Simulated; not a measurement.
# Mo wire along [111], 2 atoms a period: bands by functional and under strain, part 2 of 4

Aim: is the Mo wire along [111], 2 atoms a period a metal or a semiconductor?

DFT PBE, plane waves, PAW; relaxation of a wire's period (the session's first sound run).

So far. Step 2 (The relaxed wire): The cell's length comes to 2.540 Å with spin left out.

### 3. The wire at its relaxed period

This step: DFT PBE, plane waves, PAW; channels and complex bands of a perfect wire.

At the relaxed period the Bloch states of the perfect wire are found at each energy: those that move forward count the open channels, and those that decay describe how a disturbance dies away inside the wire itself. An energy step of 0.035 eV is under the 0.039 eV that the program asks for its thermal average at 300 K.

The input, input.yaml:

```yaml
crystal:
  lattice:
    - [9.034, 0.0, 0.0]
    - [0.0, 8.09, 0.0]
    - [0.0, 0.0, 2.5399449141]
  atoms:
    - { symbol: Mo, position: [0.400719626, 0.434469115, 0.954753935] }
    - { symbol: Mo, position: [0.599331008, 0.56553887, 0.711912732] }
kpoints:
  mp_grid: { grid: [1, 1, 32] }
  band_path: { path: ["Γ", Z], npoints: 50 }
scf:
  occupations: { method: fermi_dirac, width: 0.05 }
hamiltonian:
  xc: pbe
output:
  transmission:
    e_range: [-2, 2]
    de: 0.035
    kmesh: [1, 1]
    reduced_basis: true
    leads: [[0, 0]]
  dos: { e_range: [-5, 4] }
  write_potential: true
  write_density: true
  volumetric_format: npy
  elf: true
```

Run with:

```sh
$ dft run input.yaml --threads 8 --pin off --max-ram 16384MiB --backend cpu --events-out ev --progress --plain --runs-dir out
```

Numbers of over 12 decimals in the logs are rounded to 6 here.

What it wrote:

```text
[...]
Crystal: 2 atoms, lattice volume = 185.632 Å³
Basis set: ecut = 420 eV, 3641 PW (Γ)
Bands: 18, of which v1, the nominal top of the filled ones, is band 14 counted from 1 (13 counted from 0)
Symmetry: 2 space group operations
[...]
k-points: 17 of 32
[...]
SCF iter   1: F=—  HF=-9905.544309 eV  |F-HF|=—  |Δ(HF+E_count)|=         —  Δρ=9.21e-3  dr2=1.19e-1  ethr=1.77e-3  ⟨swp⟩=6.2  Hψ=1587  notcnv=0
[...]
SCF iter   8: F=-9905.546854 eV  HF=-9905.546854 eV  |F-HF|=1.77e-8  |Δ(HF+E_count)|=   6.13e-7  Δρ=5.07e-6  dr2=7.16e-8  ethr=3.57e-10  ⟨swp⟩=2.4  Hψ=1015  notcnv=0
SCF 1 converged in 8 iterations: F = -9905.546854 eV  dr2 = 7.16e-8
[...]
NSCF: frozen V_eff on 51 k-points
transmission: 4 of 24 steps passed
transmission: 8 of 24 steps passed
[...]
transmission: 24 of 24 steps passed
WARN: The output density's exchange-correlation potential varies sharply where the density is thin. Do not read a vacuum level from v_tot or v_xc, or from such a field of the output density. On a cell that repeats whose density bears no net charge and no dipole along the vacuum's axis use v_es (v_loc + v_h of the components); under efield.dipole_correction with no amplitude use v_es + v_field, which holds any externa [...]
SCF converged after 8 iterations
Free energy (F): -9905.546854 eV
[...]
Internal energy: -9905.511581 eV  (E = F + TS)
E sigma→0 (E₀):  -9905.529218 eV
Entropy (-TS):   -0.035274 eV (-17.637 meV/atom)
Fermi energy:    0.286021 eV
[...]
--- Band table (eV; the first three rows and the last of 17) ---
  k-point 0: bands = [... 10 lower, -2.5254, -1.9226, -1.5993, 0.2412, 0.8373, 0.9414, 1.6391, 2.7193]
  k-point 1: bands = [... 10 lower, -2.5167, -1.9178, -1.5816, 0.2464, 0.8066, 0.9230, 1.5897, 2.6023]
  k-point 2: bands = [... 10 lower, -2.4913, -1.9040, -1.5287, 0.2526, 0.7195, 0.8547, 1.4622, 2.3480]
  k-point 16: bands = [... 10 lower, -2.2173, -2.2008, -0.0721, 0.6125, 1.5970, 2.0218, 2.6452, 3.3709]
--- Transmission ---
  basis      : 645 plane waves across, 4 finite elements along
  points     : 1, standing for a mesh of 1 x 1
  filling    : by the input's occupations and mesh, since the crystals that have channels conduct as metals do. If one of these is a semiconductor, that mesh has misplaced its level
  energies   : 115 from -2.000000 to 1.990000 eV about the Fermi level, 0.035000 eV apart; the leads are filled to 0.000000 eV, and channels, transmission and decay are at -0.005000 eV
  crystal 0  : Mo2, at the sites [0, 0], period 2.5399 Å: whole cells are its period
    offset         : up to 0.0000 Å between an atom of the period and one for which it stands
    filled         : 13.2 meV over the level at which it is neutral
    channels       : 5.000000e0 a spin
    conductance    : 5.5846e14 S/m² at 300 K; may be off by some 0.3 % by where its bands' edges are placed, 2.4 % from the distance to neutral
```

It took 33 s on 8 threads of Arm Neoverse V1, shared host; peak memory 1.2 GiB; 3.3 min of CPU time.

In the SCF lines HF is the Harris–Foulkes energy and dr2 the Hartree energy of the density residual, in eV; the loop may stop once dr2 is under the threshold and the program's other checks hold. Hψ counts applications of the Hamiltonian.

Numbers from this step:

| Property | Result |
| --- | --- |
| energy at zero smearing | -9905.5292 eV |
| channels at the energy nearest the Fermi level, one spin | 5 |
| conductance of the lead as this run defines it | 5.268 G₀ |
| band gap | 0 eV |

Open channels of the lead, one spin against energy, zero at the Fermi level:

energy (eV), open channels of the lead, one spin and a bar from the least value:
```
   -2.000       2.00 
   -1.895       2.00 
   -1.790       3.00 ######
   -1.685       3.00 ######
   -1.615       3.00 ######
   -1.510       3.00 ######
   -1.405       3.00 ######
   -1.300       3.00 ######
   -1.195       3.00 ######
   -1.090       3.00 ######
   -0.985       3.00 ######
   -0.915       3.00 ######
   -0.810       3.00 ######
   -0.705       3.00 ######
   -0.600       3.00 ######
   -0.495       5.00 ##################
   -0.390       7.00 ##############################
   -0.285       6.00 ########################
   -0.215       6.00 ########################
   -0.110       6.00 ########################
   -0.005       5.00 ##################
    0.100       5.00 ##################
    0.205       5.00 ##################
    0.310       5.00 ##################
    0.415       6.00 ########################
    0.485       6.00 ########################
    0.590       5.00 ##################
    0.695       4.00 ############
    0.800       4.00 ############
    0.905       4.00 ############
    1.010       4.00 ############
    1.115       4.00 ############
    1.185       4.00 ############
    1.290       4.00 ############
    1.395       2.00 
    1.500       4.00 ############
    1.605       4.00 ############
    1.710       4.00 ############
    1.815       3.00 ######
    1.885       3.00 ######
```

The slowest values at each energy, most degenerate partners merged, listed up to 1.5 1/Å. The Im kz of the slowest decaying states by energy, zero at the Fermi level:

```csv
energy (eV),decay 1 (Å⁻¹),decay 2 (Å⁻¹),decay 3 (Å⁻¹),decay 4 (Å⁻¹)
-2.0000,0.0988,0.197,0.275,0.293
-1.7550,0.162,0.332,0.372,0.811
-1.5100,0.163,0.347,0.427,0.759
-1.2650,0.153,0.345,0.455,0.703
-0.9850,0.133,0.323,0.468,0.630
-0.7400,0.0984,0.281,0.468,0.555
-0.4950,0.183,0.457,0.463,0.829
-0.2500,0.258,0.334,0.437,0.775
-0.0050,0.0815,0.387,0.408,0.713
0.2400,0.0836,0.373,0.452,0.639
0.4850,0.218,0.340,0.495,0.543
0.7650,0.214,0.282,0.310,0.354
1.0100,0.273,0.302,0.427,0.428
1.2550,0.202,0.309,0.433,0.481
1.5000,0.125,0.131,0.295,0.445
1.7450,0.0793,0.146,0.190,0.254
```

The electronic bands at the labelled points (eV, zero at the Fermi level):

```
  point  band 11  band 12  band 13  band 14  band 15  band 16  band 17  band 18
      Γ    -2.81    -2.21    -1.89    -0.04     0.55     0.66     1.35     2.43
halfway    -2.06    -1.27    -0.99    -0.78    -0.02     0.06     0.77     1.65
      Z    -2.50    -2.49    -0.36     0.33     1.31     1.74     2.36     3.08
```

The electronic bands as a text plot (rows in eV, shown from -4.4 to 1.5 only):

```
    1.4 |*****                *             *******          ****
    1.1 |     ******                     ******          ****
    0.9 |           *****           ***** **        *****
    0.6 |********        ***** *****     *       ***
    0.4 |    *********************     **      **          ******
    0.1 |             **          *****    ****    ********
   -0.1 |************** ***        ********    ****
   -0.4 |              *******  ***     *  **********************
   -0.6 |                  *****      *****
   -0.8 |                       ********
   -1.1 |                      *******
   -1.3 |                 *****   * ***
   -1.6 |           ******      **     ***
   -1.8 |***********           *          ***
   -2.1 |  ***************************************
   -2.3 |**                ***        ****   ***************
   -2.6 |             ****************    ********        *******
   -2.8 |*************  **     ***                *******
   -3.1 |             **  *****   *****                  ********
   -3.3 |           **  **             ***
   -3.6 |       **** ***                  ***
   -3.8 |*******   **                        *****
   -4.1 |     *****                               ****
   -4.3 |*****                                        ***********
         Γ                                                      Z
```

Electrostatic potential energy in the ca plane at fractional y = 0.434, with atoms of Mo within 0.2 Å of it. With pseudopotentials it is smooth inside the atoms' cores, unlike the true potential.

Ten even steps from '_' (-67 eV) to '@' (4 eV), each cell a mean:
```
@@@@@@@@@@@@@@@@@@@@@@@@@@
@@@@@@@@@@@@@@@@@@@@@@@@@@
@@@@@@@@@@@@@@@@@@@@@@@@@@
@@@@@@@@@@@@@@@@@@@@@@@@@@
@@@@@@@@@@@@@@@@@@@@@@@@@@
@@@@@@@@@@@@@@@@@@@@@@@@@@
@@@@@@@@@@@@@@@@@@@@@@@@@@
@@@@@@@@@@@@@@@@@@%%%%@@@@
@@@@@@@@@@@@@@%%%%%%%%%%%%
@@@@@@@@@@@@@@%%%%%%%%%%%%
%%@@@@@@@@@@@@%%%%%%%%%%%%
####%%%%@@@@@@@@%%%%######
..::==**%%%%@@%%##**==::..
____..==**%%%%%%**--______
______--**%%%%%%**--______
....--++##%%%%%%##++--....
****##%%%%@@@@@@%%%%##****
%%%%@@@@@@@@@@@@@@@@@@%%%%
@@@@@@@@@@@@@@@@@@@@@@@@@@
@@@@@@@@@@@@@@@@@@@@@@@@@@
@@@@@@@@@@@@@@@@@@@@@@@@@@
@@@@@@@@@@@@@@@@@@@@@@@@@@
@@@@@@@@@@@@@@@@@@@@@@@@@@
@@@@@@@@@@@@@@@@@@@@@@@@@@
```
Columns run along c (2.5 Å; values clipped at the 3rd and 97th percentile), rows up along a (9.0 Å). Atoms in or near the plane, at fractional coordinates: Mo at (0.95, 0.40).

Valence density in the ca plane at fractional y = 0.434, with atoms of Mo within 0.2 Å of it. It is the smooth field of the valence electrons, not physical close to the nuclei.

Ten steps, logarithmic in the rise over the least value, from '0' (0.0 e/Å³) to '9' (6.5 e/Å³), each cell a mean:
```
0000000000000
0000000000000
0000000000000
0000000000000
0000000000000
0000000000000
1111111111111
2222222222222
2222223333333
3332333444444
4333333444444
5544333444555
8875444456788
9997544567999
9997644568999
9876544456889
6554333334566
3222222222223
1111111111111
0000000000000
0000000000000
0000000000000
0000000000000
0000000000000
```
Columns run along c (2.5 Å), rows up along a (9.0 Å). Atoms in or near the plane, at fractional coordinates: Mo at (0.95, 0.40).

ELF in the ca plane at fractional y = 0.434, with atoms of Mo within 0.2 Å of it. It is the smooth field of the valence electrons, not physical close to the nuclei.

Ten even steps from '0' (0.00) to '9' (0.72), each cell a mean:
```
0000000000000
0000000000000
1111100000000
2222211111111
3344322111112
3455432111112
3456532111112
2456532111111
2345432222222
3444433333333
5544443345555
5433344444555
9874334435789
7998533358987
6898534469986
9986444446899
6643345433456
2222355432222
2223455543222
2223344433222
1122233322211
0011111111110
0000000000000
0000000000000
```
Columns run along c (2.5 Å), rows up along a (9.0 Å). Atoms in or near the plane, at fractional coordinates: Mo at (0.95, 0.40).

By hand: the program gives 5.5846 × 10^14 S/m² over the cell's cross-section of 73.09 Å² = 7.309 × 10^-19 m², so one cell conducts 4.082 × 10^-4 S. Divided by G0 = 2e²/h = 7.748 × 10^-5 S this is 5.27 G0, a resistance of 2.45 kΩ.

At the computed energy nearest the Fermi level there are 5 channels a spin, and the thermal average gives 5.27 G₀.

### 4. Another level of theory, level LDA, cutoff 420 eV

This step: DFT LDA, plane waves, PAW; bands of a perfect wire at the PBE geometry.

The atoms stay at the PBE geometry and the functional changes. At fixed atoms LDA and the gradient-corrected functionals usually give like bands; this run checks that. Against the first PBE run of this kind, the mesh along the wire has 24 points against 32.

input.yaml, the sections that differ from step 3:

```yaml
kpoints:
  mp_grid: { grid: [1, 1, 24] }
  band_path: { path: ["Γ", Z], npoints: 50 }
hamiltonian:
  xc: lda
# crystal, scf: as in step 3
# output: removed
```

What it wrote:

```text
[...]
Crystal: 2 atoms, lattice volume = 185.632 Å³
Basis set: ecut = 420 eV, 3641 PW (Γ)
Bands: 18, of which v1, the nominal top of the filled ones, is band 14 counted from 1 (13 counted from 0)
Symmetry: 2 space group operations
[...]
k-points: 13 of 24
[...]
SCF iter   1: F=—  HF=-9678.395073 eV  |F-HF|=—  |Δ(HF+E_count)|=         —  Δρ=9.74e-3  dr2=1.47e-1  ethr=1.77e-3  ⟨swp⟩=6.5  Hψ=1286  notcnv=0
[...]
SCF iter   8: F=-9678.377474 eV  HF=-9678.377474 eV  |F-HF|=3.19e-8  |Δ(HF+E_count)|=   3.07e-7  Δρ=4.44e-6  dr2=4.84e-8  ethr=3.57e-10  ⟨swp⟩=5.0  Hψ=750  notcnv=0
SCF 1 converged in 8 iterations: F = -9678.377474 eV  dr2 = 4.84e-8
[...]
SCF converged after 8 iterations
Free energy (F): -9678.377474 eV
[...]
Internal energy: -9678.343767 eV  (E = F + TS)
E sigma→0 (E₀):  -9678.360621 eV
Entropy (-TS):   -0.033707 eV (-16.854 meV/atom)
Fermi energy:    -0.018483 eV
[...]
--- Band table (eV; the first three rows and the last of 13) ---
  k-point 0: bands = [... 10 lower, -2.7873, -2.1929, -1.9149, -0.0770, 0.5371, 0.6632, 1.3564, 2.5114]
  k-point 1: bands = [... 10 lower, -2.7720, -2.1842, -1.8837, -0.0669, 0.4805, 0.6297, 1.2713, 2.2843]
  k-point 2: bands = [... 10 lower, -2.7277, -2.1606, -1.7901, -0.0706, 0.3359, 0.4896, 1.0767, 1.9209]
  k-point 12: bands = [... 10 lower, -2.4806, -2.4746, -0.3341, 0.2966, 1.2826, 1.6913, 2.3656, 3.1002]
```

It took 1.7 s on 8 threads; peak memory 0.46 GiB; 8 s of CPU time.

Numbers from this step:

```
energy at zero smearing : -9678.3606 eV
```

The electronic bands at the labelled points (eV, zero at the Fermi level):

```
  point  band 11  band 12  band 13  band 14  band 15  band 16  band 17  band 18
      Γ    -2.77    -2.17    -1.90    -0.06     0.56     0.68     1.37     2.53
halfway    -2.02    -1.24    -1.00    -0.78     0.00     0.09     0.75     1.66
      Z    -2.46    -2.46    -0.32     0.32     1.30     1.71     2.38     3.12
```

The electronic bands as a text plot (rows in eV, shown from -4.4 to 1.5 only):

```
    1.4 |*****                *             ********          ***
    1.1 |     ******                      *****          *****
    0.9 |           *****             ******         ****
    0.7 |********        *****  ******   *        ***
    0.4 |   **********************     **      ***           ****
    0.2 |             ***         *****    ****     *********
   -0.1 |**************  **        ********     ****
   -0.3 |              *******  ***     *  **********************
   -0.6 |                  *****      *****
   -0.8 |                       ** *****
   -1.1 |                      *******
   -1.3 |                 *****   * ***
   -1.6 |            *****       *     ***
   -1.8 |************          **         ***
   -2.1 |******************************************
   -2.3 |                  ***    *********    **************
   -2.6 |           **************         ********         *****
   -2.8 |***********    **     ***                 *******
   -3.1 |             **  *****   *****                   *******
   -3.3 |           **  **             ***
   -3.6 |       **** ***                  ***
   -3.8 |*******   **                        *****
   -4.0 |     *****                               ****
   -4.3 |*****                                        ***********
         Γ                                                      Z
```

Bands cross the Fermi level, as under PBE at the relaxed period.

### 5. Another level of theory, level PBEsol, cutoff 420 eV

This step: DFT PBEsol, plane waves, PAW; bands of a perfect wire at the PBE geometry.

The atoms stay at the PBE geometry and the functional changes. At fixed atoms LDA and the gradient-corrected functionals usually give like bands; this run checks that. Against the first PBE run of this kind, the mesh along the wire has 24 points against 32.

input.yaml: that of step 4 with these lines changed.

```diff
@@ -14,2 +14,2 @@
 hamiltonian:
-  xc: lda
+  xc: pbesol
```

What it wrote:

```text
[...]
Crystal: 2 atoms, lattice volume = 185.632 Å³
Basis set: ecut = 420 eV, 3641 PW (Γ)
Bands: 18, of which v1, the nominal top of the filled ones, is band 14 counted from 1 (13 counted from 0)
Symmetry: 2 space group operations
[...]
k-points: 13 of 24
[...]
Fermi energy:    0.188505 eV
[...]
--- Band table (eV; the first three rows and the last of 13) ---
  k-point 0: bands = [... 10 lower, -2.6116, -2.0028, -1.7025, 0.1414, 0.7453, 0.8698, 1.5491, 2.7024]
  k-point 1: bands = [... 10 lower, -2.5963, -1.9943, -1.6710, 0.1502, 0.6896, 0.8344, 1.4646, 2.4770]
  k-point 2: bands = [... 10 lower, -2.5519, -1.9711, -1.5769, 0.1394, 0.5504, 0.6881, 1.2729, 2.1155]
  k-point 12: bands = [... 10 lower, -2.2964, -2.2901, -0.1465, 0.5130, 1.5003, 1.9229, 2.5703, 3.2820]
[key lines of the parts left out:]
SCF converged after 9 iterations
Free energy (F): -9787.805930 eV
```

The job ended after 1.2 s (8 threads; peak memory 0.47 GiB).

Electronic bands along the path, in eV, zero at the Fermi level:

```csv
point,band 11,band 12,band 13,band 14,band 15,band 16,band 17,band 18
Γ,-2.80,-2.19,-1.89,-0.05,0.56,0.68,1.36,2.51
halfway,-2.04,-1.26,-1.01,-0.78,-0.01,0.07,0.76,1.66
Z,-2.48,-2.48,-0.34,0.32,1.31,1.73,2.38,3.09
```

The electronic bands as a text plot (rows in eV, shown from -4.4 to 1.5 only):

```
    1.4 |*****                *             ********          ***
    1.1 |     ******                     ******          *****
    0.9 |           *****             *** **         ****
    0.6 |********        ***** *******   *        ***
    0.4 |    *********************     **      ***          *****
    0.2 |             **          *****    ****    *********
   -0.1 |************** ***        ********    ****
   -0.3 |              *******  ***     ** **********************
   -0.6 |                  *****      *****
   -0.8 |                       ** *****
   -1.1 |                      *******
   -1.3 |                 *****   * ***
   -1.6 |            *****      **     ***
   -1.8 |************          *          ***
   -2.1 |*****************************************
   -2.3 |                  ***      ******     **************
   -2.6 |            ***************      *********         *****
   -2.8 |************   **     ***                 *******
   -3.1 |             **  *****   *****                   *******
   -3.3 |           **  **             ***
   -3.6 |       **** ***                  ***
   -3.8 |*******   **                        *****
   -4.1 |     *****                               ****
   -4.3 |*****                                        ***********
         Γ                                                      Z
```

Bands cross the Fermi level, as under PBE at the relaxed period.

(Part 2 of 4 ends here.)

[Logs are printed without paths, hosts, clocks, repeated set-up lines and the standing remarks that a program may print on its own settings, such as how far it seeks lower states.]

[Hosts, paths, dates, database ids (printed as entryN), source tags and the programs' standing remarks are cut or masked in the printed files.]
